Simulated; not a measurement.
# Screened interactions in CaMnO3 (cubic perovskite) (Pm-3m)

How strongly is the local Coulomb interaction screened in CaMnO3 (cubic perovskite) (Pm-3m)?

Program: an electronic-structure code. Level of theory: non-magnetic LDA, then constrained RPA, plane waves, PAW. Results are calculated unless marked as measured.

The structure was built from a prototype and need not be the compound's stable phase.

**1. Starting point**

Symmetry: Pm-3m, No. 221, cubic system. The conventional cell has a = 3.640 Å, b = 3.640 Å, c = 3.640 Å, α = 90.00°, β = 90.00°, γ = 90.00°. Nearest to Ca lie 12 O at 2.57 Å. Nearest to Mn lie 6 O at 1.82 Å. Nearest to O lie 2 Mn at 1.82 Å and 4 Ca at 2.57 Å. Farther neighbours and most contacts between anions are not listed.

The structure was relaxed with LDA. The structure type comes from a generator and need not be one that this composition takes. The structure was generated from a model, not taken from a measurement. The runs that relaxed it are not among those shown. The program's search for lower electronic states was switched off, so nothing shows that the state found is the lowest. The default PAW set here is soft_2. Its files were made with PBE.

**2. LDA bands and orbital weights**

This step: DFT, LDA, plane waves, PAW.

input.yaml

```yaml
crystal:
  lattice:
    - [0.0, -3.63985436, 0.0]
    - [0.0, 0.0, 3.63985436]
    - [-3.63985436, 0.0, 0.0]
  atoms:
    - { symbol: Ca, position: [0.0, 0.0, 0.0] }
    - { symbol: Mn, position: [0.5, 0.5, 0.5] }
    - { symbol: O, position: [0.5, 0.5, 0.0] }
    - { symbol: O, position: [0.5, 0.0, 0.5] }
    - { symbol: O, position: [0.0, 0.5, 0.5] }
kpoints:
  mp_grid: { grid: [8, 8, 8] }
  band_path:
    path:
      - [[0.0, 0.0, 0.0], [0.0, 0.5, 0.0], [0.5, 0.5, 0.0], [0.0, 0.0, 0.0], [0.5, 0.5, 0.5], [0.0, 0.5, 0.0]]
      - [[0.5, 0.5, 0.5], [0.5, 0.5, 0.0]]
    npoints: 10
hamiltonian:
  xc: lda
scf:
  occupations: { method: gaussian, width: 0.08 }
  n_extra_bands: 19
  max_iter: 150
  lower_state_search: "off"
output:
  eigenvalues: true
  forces: true
  stress: true
  fatbands: true
  write_density: true
  write_potential: true
  elf: true
  volumetric_format: npy
```

Started as:

```
> dft run input.yaml --threads 4 --pin off --max-ram 9216MiB --backend cpu --events-out ev --progress --plain --runs-dir out
```

Numbers of over 12 decimals in the logs are rounded to 6 here.

The log of the run:

```text
scf.n_extra_bands = 19 over 22 filled bands (N_el = 43.0): the run solves 41 bands
Engine: dft, aarch64-unknown-linux-gnu
Pseudopotentials: kind: paw
Pseudopotential: Ca, paw, valence charge 10, recommended cutoff 420 eV (normal), Ca.paw
Pseudopotential: Mn, paw, valence charge 15, recommended cutoff 420 eV (normal), Mn.paw
Pseudopotential: O, paw, valence charge 6, recommended cutoff 420 eV (normal), O.paw
Functional definition: SPW92
  exchange = slater_x
  correlation = pw_c
Crystal: 5 atoms, lattice volume = 48.223 Å³
Basis set: ecut = 420 eV, 925 PW (Γ)
Bands: 41, of which v1, the nominal top of the filled ones, is band 22 counted from 1 (21 counted from 0)
Symmetry: 48 space group operations
Space group: Pm-3m (ITA 221), of the structure as read, at distance tolerance 3.6e-5 Å
k-points: 35 of 512
Non-local potential: Ca, projectors of the file, l = 0: 3, l = 1: 2, l = 2: 2
Non-local potential: Mn, projectors of the file, l = 0: 3, l = 1: 2, l = 2: 3, l = 3: 1
Non-local potential: O, projectors of the file, l = 0: 2, l = 1: 2, l = 2: 1
PAW form: soft (Blöchl's): semilocal exchange-correlation on the pseudo side does not see the compensation charge
PAW frozen core: Ca, regenerated for the run's functional, and the local potential with it (the file was generated under x = pbe(κ = 0.804, μ = 0.219515), c = pbe(β = 0.066725))
PAW frozen core: Mn, regenerated for the run's functional, and the local potential with it (the file was generated under x = pbe(κ = 0.804, μ = 0.219515), c = pbe(β = 0.066725))
PAW frozen core: O, regenerated for the run's functional, and the local potential with it (the file was generated under x = pbe(κ = 0.804, μ = 0.219515), c = pbe(β = 0.066725))
PAW one-centre angular grid: Ca, 110 points (default); XC on 64 Gauss nodes
PAW one-centre angular grid: Mn, 590 points (default); XC on 64 Gauss nodes
PAW one-centre angular grid: O, 110 points (default); XC on 64 Gauss nodes
Initial density: superposition of atomic densities (neutral atoms: chi_scale 0, normalization atom), corrected by the library's trained network
Initial wavefunctions: pseudopotential atomic-orbital guess
Functional: x = slater, c = lda
SCF iter   1: F=—  HF=-7283.325157 eV  |F-HF|=—  |Δ(HF+E_count)|=         —  Δρ=2.04e-2  dr2=1.72e-1  ethr=1.77e-3  ⟨swp⟩=6.9  Hψ=6970  notcnv=0  defer=185
preconditioner: auto → Kerker (q_TF=auto, 2.677 Å⁻¹)  [metal: Δε(μ)=0.014 eV  Ē_g=20.567 eV  σ=0.080 eV  W_gap=0.10  n_scr=18 (ndim 8)  ℏωp=30.7 eV  f_vac=0.000  D(μ)=9.67/eV (n_scr^D=178)]
SCF iter   2: F=—  HF=-7283.293284 eV  |F-HF|=—  |Δ(HF+E_count)|=   3.19e-2  Δρ=1.12e-2  dr2=5.84e-2  ethr=4.00e-4  ⟨swp⟩=2.0  Hψ=1873  notcnv=0  defer=338
SCF iter   3: F=—  HF=-7283.280487 eV  |F-HF|=—  |Δ(HF+E_count)|=   1.28e-2  Δρ=1.55e-3  dr2=7.39e-4  ethr=1.36e-4  ⟨swp⟩=2.0  Hψ=1646  notcnv=0  defer=338
SCF iter   4: F=—  HF=-7283.280353 eV  |F-HF|=—  |Δ(HF+E_count)|=   1.34e-4  Δρ=4.69e-4  dr2=1.62e-4  ethr=1.72e-6  ⟨swp⟩=1.1  Hψ=1078  notcnv=0  defer=338
SCF iter   5: F=—  HF=-7283.280312 eV  |F-HF|=—  |Δ(HF+E_count)|=   4.09e-5  Δρ=1.56e-4  dr2=2.65e-5  ethr=3.76e-7  ⟨swp⟩=1.7  Hψ=1321  notcnv=0  defer=338
SCF iter   6: F=—  HF=-7283.280307 eV  |F-HF|=—  |Δ(HF+E_count)|=   4.92e-6  Δρ=5.48e-5  dr2=1.04e-6  ethr=6.17e-8  ⟨swp⟩=2.3  Hψ=1474  notcnv=0  defer=338
SCF iter   7: F=-7283.280307 eV  HF=-7283.280307 eV  |F-HF|=2.11e-8  |Δ(HF+E_count)|=   7.50e-8  Δρ=8.33e-6  dr2=3.03e-8  ethr=2.33e-10  ⟨swp⟩=14.2  Hψ=10261  notcnv=0
SCF 1 converged in 7 iterations: F = -7283.280307 eV  dr2 = 3.03e-8
  greatest PAW one-centre occupation: 1.000 electrons in one spin orbital (limit 2), on the Mn atom at site 1 (counted from 0), in its partial waves of l = 0
NSCF: frozen V_eff on 62 k-points
SCF converged after 7 iterations
Free energy (F): -7283.280307 eV
Harris-Foulkes:  -7283.280307 eV  (|F-HF|=2.11e-8)
Internal energy: -7283.248917 eV  (E = F + TS)
E sigma→0 (E₀):  -7283.264612 eV
Entropy (-TS):   -0.031389 eV (-6.278 meV/atom)
Fermi energy:    12.638121 eV
--- Per-component energies (eV) ---
  E_band       = -318.002282
  E_kinetic    = 1112.308543
  E_local      = -3610.020157  (includes V_loc(G=0)·N_el)
  E_nonlocal   = 454.410580
  E_hartree    = 1393.957512
  E_xc         = -470.245602
  E_vxc        = -601.068055  (∫ρ·V_xc dr)
  E_paw        = -2492.437247  (= ΣΔE_a)
  E_vpaw       = -461.554181  (= ΣTr[D̂ρ^β])
  E_aug_tail   = 0.007525  (compensation charges beyond the density's cutoff)
  E_ewald      = -3672.187954
  E_core_change = 0.957883  (= ΣΔE_core)
  E_smearing   = -0.031389  (= −TS)
  E_closure    = 0.000000  (closes the sum)
  Σ components = -7283.280307   (vs F -7283.280307, Δ=0.00e0)
--- Forces (eV/Å), atoms counted from 1 ---
  atom   1  Ca     0.00000000     0.00000000    -0.00000000
  atom   2  Mn    -0.00000000     0.00000000    -0.00000000
  atom   3  O     -0.00000000     0.00000000    -0.00000000
  atom   4  O     -0.00000000     0.00000000     0.00000000
  atom   5  O     -0.00000000     0.00000000    -0.00000000
  max |Σ_I F_I| component: 1.13e-28 eV/Å
--- Stress (GPa, compression-positive) ---
       -0.101341       0.000000      -0.000000
        0.000000      -0.101341       0.000000
       -0.000000      -0.000000      -0.101341
  P = ⅓ Tr σ = -0.1013 GPa (-1.013 kbar)
--- Band table (eV; the first three rows and the last of 35) ---
  k-point 0: bands = [... 18 lower, 10.5003, 10.5003, 10.5825, 10.5825, 10.5825, 12.6964, 12.6964, 16.1745, ... 15 higher]
  k-point 1: bands = [... 18 lower, 10.2691, 10.2691, 10.5953, 11.3086, 11.3086, 12.7058, 13.3850, 16.3989, ... 15 higher]
  k-point 2: bands = [... 18 lower, 10.1571, 10.1571, 10.6265, 12.1238, 12.1238, 12.7218, 14.4353, 16.9921, ... 15 higher]
  k-point 34: bands = [... 18 lower, 11.1543, 11.1543, 13.2085, 13.2085, 13.2085, 17.5999, 17.5999, 17.6622, ... 15 higher]
```

The job ended after 2.1 s (4 threads of Arm Neoverse V2, shared host; peak memory 0.49 GiB).

Numbers from this step:

```
pressure : -0.1013 GPa
```

The electronic bands at the labelled points (eV, zero at the Fermi level):

```tsv
point	band 18	band 19	band 20	band 21	band 22	band 23	band 24	band 25
Γ	-2.14	-2.14	-2.14	-2.06	-2.06	-2.06	0.06	0.06
halfway	-3.53	-2.48	-2.48	-2.01	-0.51	-0.51	0.08	1.80
X	-4.00	-2.60	-2.60	-1.97	0.10	0.30	0.30	2.84
halfway	-3.81	-3.51	-2.41	-0.59	0.18	0.23	1.06	3.85
M	-3.76	-3.76	-1.61	0.19	0.19	0.31	1.33	4.96
halfway	-3.52	-3.42	-2.49	-0.61	-0.50	-0.41	0.92	2.83
Γ	-2.14	-2.14	-2.14	-2.06	-2.06	-2.06	0.06	0.06
halfway	-2.76	-2.76	-2.27	-0.42	-0.27	-0.27	2.82	2.82
R	-1.48	-1.48	-1.48	0.57	0.57	0.57	4.96	4.96
halfway	-2.71	-2.62	-2.21	-0.24	0.21	0.29	2.79	4.09
X	-4.00	-2.60	-2.60	-1.97	0.10	0.30	0.30	2.84
jump to R	-1.48	-1.48	-1.48	0.57	0.57	0.57	4.96	4.96
halfway	-2.40	-2.40	-1.55	0.32	0.32	0.43	3.33	4.96
M	-3.76	-3.76	-1.61	0.19	0.19	0.31	1.33	4.96
```

Of the projections kept (Mn 3d, O 2p), the largest for each band there; the rest of the weight can lie on other orbitals:

```tsv
point	band 18	band 19	band 20	band 21	band 22	band 23	band 24	band 25
Γ	O 2p 0.99	O 2p 0.99	O 2p 0.99	Mn 3d 0.99	Mn 3d 0.99	Mn 3d 0.99	Mn 3d 0.82	Mn 3d 0.82
X	O 2p 0.92	O 2p 0.97	O 2p 0.97	Mn 3d 1.00	Mn 3d 0.84	Mn 3d 0.61	Mn 3d 0.61	Mn 3d 0.56
M	O 2p 0.95	O 2p 0.95	O 2p 0.98	Mn 3d 0.65	Mn 3d 0.65	Mn 3d 0.71	Mn 3d 0.69	O 2p 0.52
Γ	O 2p 0.99	O 2p 0.99	O 2p 0.99	Mn 3d 0.99	Mn 3d 0.99	Mn 3d 0.99	Mn 3d 0.82	Mn 3d 0.82
R	O 2p 1.00	O 2p 1.00	O 2p 1.00	Mn 3d 0.68	Mn 3d 0.68	Mn 3d 0.68	O 2p 0.52	O 2p 0.52
X	O 2p 0.92	O 2p 0.97	O 2p 0.97	Mn 3d 1.00	Mn 3d 0.84	Mn 3d 0.61	Mn 3d 0.61	Mn 3d 0.56
```

Valence density in the ac plane at fractional y = 0.500, with atoms of Mn and O within 0.2 Å of it. It is the smooth field of the valence electrons, not physical close to the nuclei.

Ten steps, logarithmic in the rise over the least value, from '0' (0 e/Å³) to '9' (24 e/Å³), each cell a mean:
```
00013566642100
00012455532000
11011233321001
22111233321122
54322466532234
66433689853356
76534799963356
76434689863356
54322567642245
32211244321123
11111233321111
00012345431000
00012466642100
00013577652100
```
Columns run along a (3.6 Å), rows up along c (3.6 Å). Atoms in or near the plane, at fractional coordinates: Mn at (0.50, 0.50), O at (0.50, 0.00), O at (0.00, 0.50).

ELF in the ac plane at fractional y = 0.500, with atoms of Mn and O within 0.2 Å of it. It is the smooth field of the valence electrons, not physical close to the nuclei.

Ten even steps from '0' (0.02) to '9' (0.88), each cell a mean:
```
00158976897300
00026888885100
43112466542113
87411122111257
99731345421489
78842588741588
36842699852686
57842699842687
89831366531489
88511122211268
54211344431125
11025888874101
00148976897300
00158853798400
```
Columns run along a (3.6 Å), rows up along c (3.6 Å). Atoms in or near the plane, at fractional coordinates: Mn at (0.50, 0.50), O at (0.50, 0.00), O at (0.00, 0.50).

**3. Constrained RPA: Mn d, bands v2 to c3, 4×4×4 mesh, medium accuracy**

Constrained RPA screens the interaction with every transition except those inside the target bands, which a later many-body model would treat itself.

This step: constrained RPA on LDA, plane waves, PAW.

input.yaml, the sections that differ from step 2:

```yaml
kpoints:
  mp_grid: { grid: [8, 8, 8] }
output:
  crpa:
    kmesh: [4, 4, 4]
    target_bands: [v2, c3]
    projections: [{ species: Mn, l: d, shell: 3 }]
  local_orbitals:
    kmesh: [8, 8, 8]
    orbitals: [{ species: Mn, l: d, shell: 3 }]
    window: { bands: [v2, c3] }
    seedname: lo
# crystal, hamiltonian, scf: as in step 2
```

The log of the run:

```text
[...]
Crystal: 5 atoms, lattice volume = 48.223 Å³
Basis set: ecut = 420 eV, 925 PW (Γ)
Bands: 41, of which v1, the nominal top of the filled ones, is band 22 counted from 1 (21 counted from 0)
Symmetry: 48 space group operations
[...]
k-points: 35 of 512
[...]
SCF iter   1: F=—  HF=-7283.325154 eV  |F-HF|=—  |Δ(HF+E_count)|=         —  Δρ=2.04e-2  dr2=1.72e-1  ethr=1.77e-3  ⟨swp⟩=6.9  Hψ=6970  notcnv=0  defer=185
[...]
SCF iter   7: F=-7283.280307 eV  HF=-7283.280307 eV  |F-HF|=2.09e-8  |Δ(HF+E_count)|=   7.48e-8  Δρ=8.29e-6  dr2=3.01e-8  ethr=2.33e-10  ⟨swp⟩=9.5  Hψ=6858  notcnv=0
SCF 1 converged in 7 iterations: F = -7283.280307 eV  dr2 = 3.01e-8
[...]
NSCF: frozen V_eff on 38 k-points
[...]
cRPA screening: q 1/64
cRPA screening: q 2/64
cRPA screening: q 8/64 (q-point 3)
cRPA screening: q 11/64 (q-point 6)
cRPA screening: q 23/64 (q-point 7)
cRPA screening: q 35/64 (q-point 11)
cRPA screening: q 38/64 (q-point 22)
cRPA screening: q 46/64 (q-point 23)
cRPA screening: q 58/64 (q-point 27)
cRPA screening: q 64/64 (q-point 43)
SCF converged after 7 iterations
Free energy (F): -7283.280307 eV
[...]
Internal energy: -7283.248917 eV  (E = F + TS)
E sigma→0 (E₀):  -7283.264612 eV
Entropy (-TS):   -0.031389 eV (-6.278 meV/atom)
Fermi energy:    12.638121 eV
[...]
--- Band table (eV; the first three rows and the last of 35) ---
  k-point 0: bands = [... 18 lower, 10.5003, 10.5003, 10.5825, 10.5825, 10.5825, 12.6964, 12.6964, 16.1745, ... 15 higher]
  k-point 1: bands = [... 18 lower, 10.2691, 10.2691, 10.5953, 11.3086, 11.3086, 12.7058, 13.3850, 16.3989, ... 15 higher]
  k-point 2: bands = [... 18 lower, 10.1571, 10.1571, 10.6265, 12.1238, 12.1238, 12.7218, 14.4353, 16.9921, ... 15 higher]
  k-point 34: bands = [... 18 lower, 11.1543, 11.1543, 13.2085, 13.2085, 13.2085, 17.5999, 17.5999, 17.6622, ... 15 higher]
--- cRPA (band scheme, projected local orbitals): target bands 21..25 (1-based), 5 Wannier function(s), 4×4×4 mesh, 50 bands' worth read of 55 solved, ecut_chi 136.0 eV, v(q+G=0) probe_charge, pair densities all_electron ---
  χ-basis size per q: N_G = 160..180
  window electrons = 3.0000, filled by tetrahedron_uncorrected; constrained ε̄⁻¹(q = 0, 0) head = 0.134142; min gauge Gram eig = 0.4731
  Kanamori averages over each shell's own Wannier functions (sites counted from 0, functions from 1):
    Site 1, 3D, 5 of 5 d orbitals (Wannier functions 1, 2, 3, 4, 5; wannier90's mr 1, 2, 3, 4, 5):
      screened: U = 2.9008 eV, U' = 2.0750 eV, J = 0.3909 eV
      screened d-shell averages: U_bar = F0 = 2.2401 eV, J_bar = 0.5561 eV
      screened, to within: U = 8.5e-3 eV, U' = 8.4e-3 eV, J = 8.3e-4 eV
      screened d-shell averages, to within: U_bar = 6.9e-3 eV, J_bar = 1.3e-3 eV
      bare: V = 16.9363 eV, V' = 15.7496 eV, J = 0.5262 eV
      bare d-shell averages: V_bar = F0 = 15.9869 eV, J_bar = 0.7636 eV
  Hermiticity witness max|P − P†| over intra, direct and exchange elements: 8.88e-15 eV (screened), 1.78e-15 eV (bare)
  Reality witness max|Im| over intra, direct and exchange elements: 3.64e-19 eV (screened), 2.44e-18 eV (bare)
```

The job ended after 41 s (4 threads; peak memory 0.65 GiB).

This step gave:

```
U                                                 : 2.901 eV
U prime (inter-orbital)                           : 2.075 eV
J                                                 : 0.3909 eV
bare V                                            : 16.94 eV
bare J                                            : 0.5262 eV
stated bound on U                                 : 0.008436 eV
U over bare V                                     : 0.1713
electrons in the window                           : 3.000
head of the constrained inverse dielectric matrix : 0.1341
least eigenvalue of the projection's overlap      : 0.4731
target functions                                  : 5
bands in the sums                                 : 50
r.m.s. miss of the model bands                    : 0.01416 eV
width of the target bands                         : 7.017 eV
weight of the projected orbitals in the window    : 0.6617
```

On the Mn d shell, screening brings the on-site interaction from 16.9 eV down to U = 2.90 eV.

Kanamori averages over each shell's functions. Crpa shells, by row:

```tsv
site	element	shell	orbitals	U (eV)	U' (eV)	J (eV)	bare V (eV)	bare V' (eV)	bare J (eV)	bound on U (eV)
2	Mn	3D	5	2.901	2.075	0.3909	16.94	15.75	0.5262	0.008436
```

Density-density elements U_iijj, eV. U matrix, by row:

```tsv
orbital	Mn2 dz2	Mn2 dxz	Mn2 dyz	Mn2 dx2-y2	Mn2 dxy
Mn2 dz2	3.012	2.237	2.237	2.008	1.927
Mn2 dxz	2.237	2.827	1.98	2.03	1.98
Mn2 dyz	2.237	1.98	2.827	2.03	1.98
Mn2 dx2-y2	2.008	2.03	2.03	3.012	2.34
Mn2 dxy	1.927	1.98	1.98	2.34	2.827
```

Exchange elements U_ijji, eV. J matrix, by row:

```tsv
orbital	Mn2 dz2	Mn2 dxz	Mn2 dyz	Mn2 dx2-y2	Mn2 dxy
Mn2 dz2	-	0.323	0.323	0.502	0.453
Mn2 dxz	0.323	-	0.403	0.41	0.403
Mn2 dyz	0.323	0.403	-	0.41	0.403
Mn2 dx2-y2	0.502	0.41	0.41	-	0.279
Mn2 dxy	0.453	0.403	0.403	0.279	-
```

Projected local orbitals of the target window. The electronic bands at the labelled points (eV, zero at the Fermi level; # counts the bands kept):

```tsv
point	#1	#2	#3	#4	#5
Γ	-2.06	-2.06	-2.06	0.06	0.06
halfway	-2.01	-0.51	-0.51	0.08	1.80
X	-1.97	0.10	0.30	0.30	2.84
halfway	-0.59	0.18	0.23	1.06	3.85
M	0.19	0.19	0.31	1.33	4.96
halfway	-0.61	-0.50	-0.41	0.92	2.83
Γ	-2.06	-2.06	-2.06	0.06	0.06
halfway	-0.42	-0.27	-0.27	2.82	2.82
R	0.57	0.57	0.57	4.96	4.96
halfway	-0.24	0.21	0.29	2.79	4.09
X	-1.97	0.10	0.30	0.30	2.84
jump to R	0.57	0.57	0.57	4.96	4.96
halfway	0.32	0.32	0.43	3.33	4.96
M	0.19	0.19	0.31	1.33	4.96
```

The same for Kohn-Sham, solved directly:

```tsv
point	#1	#2	#3	#4	#5
Γ	-2.06	-2.06	-2.06	0.06	0.06
X	-1.97	0.10	0.30	0.30	2.84
M	0.19	0.19	0.31	1.33	4.96
Γ	-2.06	-2.06	-2.06	0.06	0.06
R	0.57	0.57	0.57	4.96	4.96
X	-1.97	0.10	0.30	0.30	2.84
R	0.57	0.57	0.57	4.96	4.96
M	0.19	0.19	0.31	1.33	4.96
```

The first set of electronic bands as a text plot (rows in eV):

```
    4.8 |             ***                    *****        *******
    4.5 |            *   *                  *    **
    4.2 |           *                              **      *
    3.9 |                 *                *      *         *
    3.6 |          *                                 *
    3.4 |         *        **            **        *  *      *
    3.1 |                                              *
    2.8 |      ***           *          *           *   **
    2.5 |     *
    2.2 |    *                *        *             *        *
    1.9 |   *                                                  *
    1.6 |
    1.3 |           *******    *     **               *         *
    1.0 |  *       *       ***
    0.7 |         *           * *   *                  *
    0.4 | *     **     *       **           *********   *********
    0.1 |******************      ***     ***      ********    ***
   -0.2 |    **      *    ***           ***         *
   -0.4 |   *       *      ***          *            *
   -0.7 |          *         **        *
   -1.0 |  *                   *     **               *
   -1.3 |         *             *   *                  *
   -1.6 | *                     *                       *
   -1.9 |*********               ***                     *
         Γ      X      M          Γ            R        X|R     M
```

Onsite levels, by row:

```tsv
orbital	level less Fermi level (eV)
Mn2 dz2	2.591
Mn2 dxz	-0.2154
Mn2 dyz	-0.2154
Mn2 dx2-y2	2.591
Mn2 dxy	-0.2154
```

Largest distinct elements between sites. Hoppings, by row:

```tsv
from	to	cell	distance (Å)	t (eV)
Mn2 dz2	Mn2 dz2	0 -1 0	3.64	-0.782
Mn2 dx2-y2	Mn2 dx2-y2	0 0 1	3.64	-0.5862
Mn2 dx2-y2	Mn2 dz2	0 0 -1	3.64	0.3392
Mn2 dyz	Mn2 dyz	-1 0 0	3.64	-0.2429
Mn2 dz2	Mn2 dz2	-1 0 0	3.64	-0.1945
Mn2 dyz	Mn2 dyz	1 1 0	5.148	-0.1165
Mn2 dz2	Mn2 dz2	0 2 0	7.28	-0.0759
Mn2 dx2-y2	Mn2 dx2-y2	0 0 -2	7.28	-0.0569
Mn2 dx2-y2	Mn2 dx2-y2	1 0 -1	5.148	0.0438
Mn2 dxy	Mn2 dz2	-1 0 1	5.148	0.0373
Mn2 dz2	Mn2 dx2-y2	0 0 -2	7.28	0.0329
Mn2 dx2-y2	Mn2 dxz	0 1 -1	5.148	0.0323
```

(Continued in part 2 of 2.)

[Paths, hosts, dates, memory and timing lines, banners, echoed tables and standing remarks are left out of the program output.]

[Logs are printed without paths, hosts, clocks, repeated set-up lines and the standing remarks that a program may print on its own settings, such as how far it seeks lower states.]

[Runs of the session that timed out or met a known fault of the program may be left out.]

[Hosts, paths, dates, database ids (printed as entryN), source tags and the programs' standing remarks are cut or masked in the printed files.]
